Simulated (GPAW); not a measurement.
Two runs on BeS (honeycomb monolayer).

The cell holds 2 atoms: 1 Be and 1 S. Cell: a = 3.418 Å, b = 3.418 Å, c = 11.400 Å, α = 90.0°, β = 90.0°, γ = 120.0°. Vacuum lies along c.

```xyz
2
Lattice="3.4179 0.0000 0.0000 -1.7090 2.9600 0.0000 0.0000 0.0000 11.4000" Properties=species:S:1:pos:R:3
Be    0.0000    1.9733    5.6973
S     1.7090    0.9867    5.7027
```

The structure was relaxed with LDA. The runs that relaxed it are not among those shown.

The first (GPAW, one-shot HSE06 on LDA, PAW, 12×12×1 mesh, static) moved the gap on the mesh from 4.29 eV to 5.64 eV.

Q: What gap does the second give (GPAW, one-shot Hartree-Fock on LDA, PAW, 12×12×1 mesh, static)?

11.04 eV, that is +5.40 eV from the first. Without screening, exchange opens the gap far too much.

Wall times in the study that this comes from, which may hold more runs than are used here (GPAW, BeS, 2 atoms, k-mesh 12×12×1, cutoff 600 eV), all on 4 MPI ranks of Arm Neoverse V1, shared host:

| run | level | wall time |
| --- | --- | --- |
| SCF | LDA | 6 s |
| hybrid levels | HSE06 on LDA | 5 s |
| hybrid levels | Hartree-Fock on LDA | 7.6 s |

Each time is that of one step. Some steps read the files of earlier runs, which need not all be listed here.

[Paths, hosts, dates, memory and timing lines, banners, echoed tables and standing remarks are left out of the program output.]

[Logs are printed without paths, hosts, clocks, repeated set-up lines and the standing remarks that a program may print on its own settings, such as how far it seeks lower states.]

[Runs of the session that timed out or met a known fault of the program may be left out.]

[Hosts, paths, dates, database ids (printed as entryN), source tags and the programs' standing remarks are cut or masked in the printed files.]
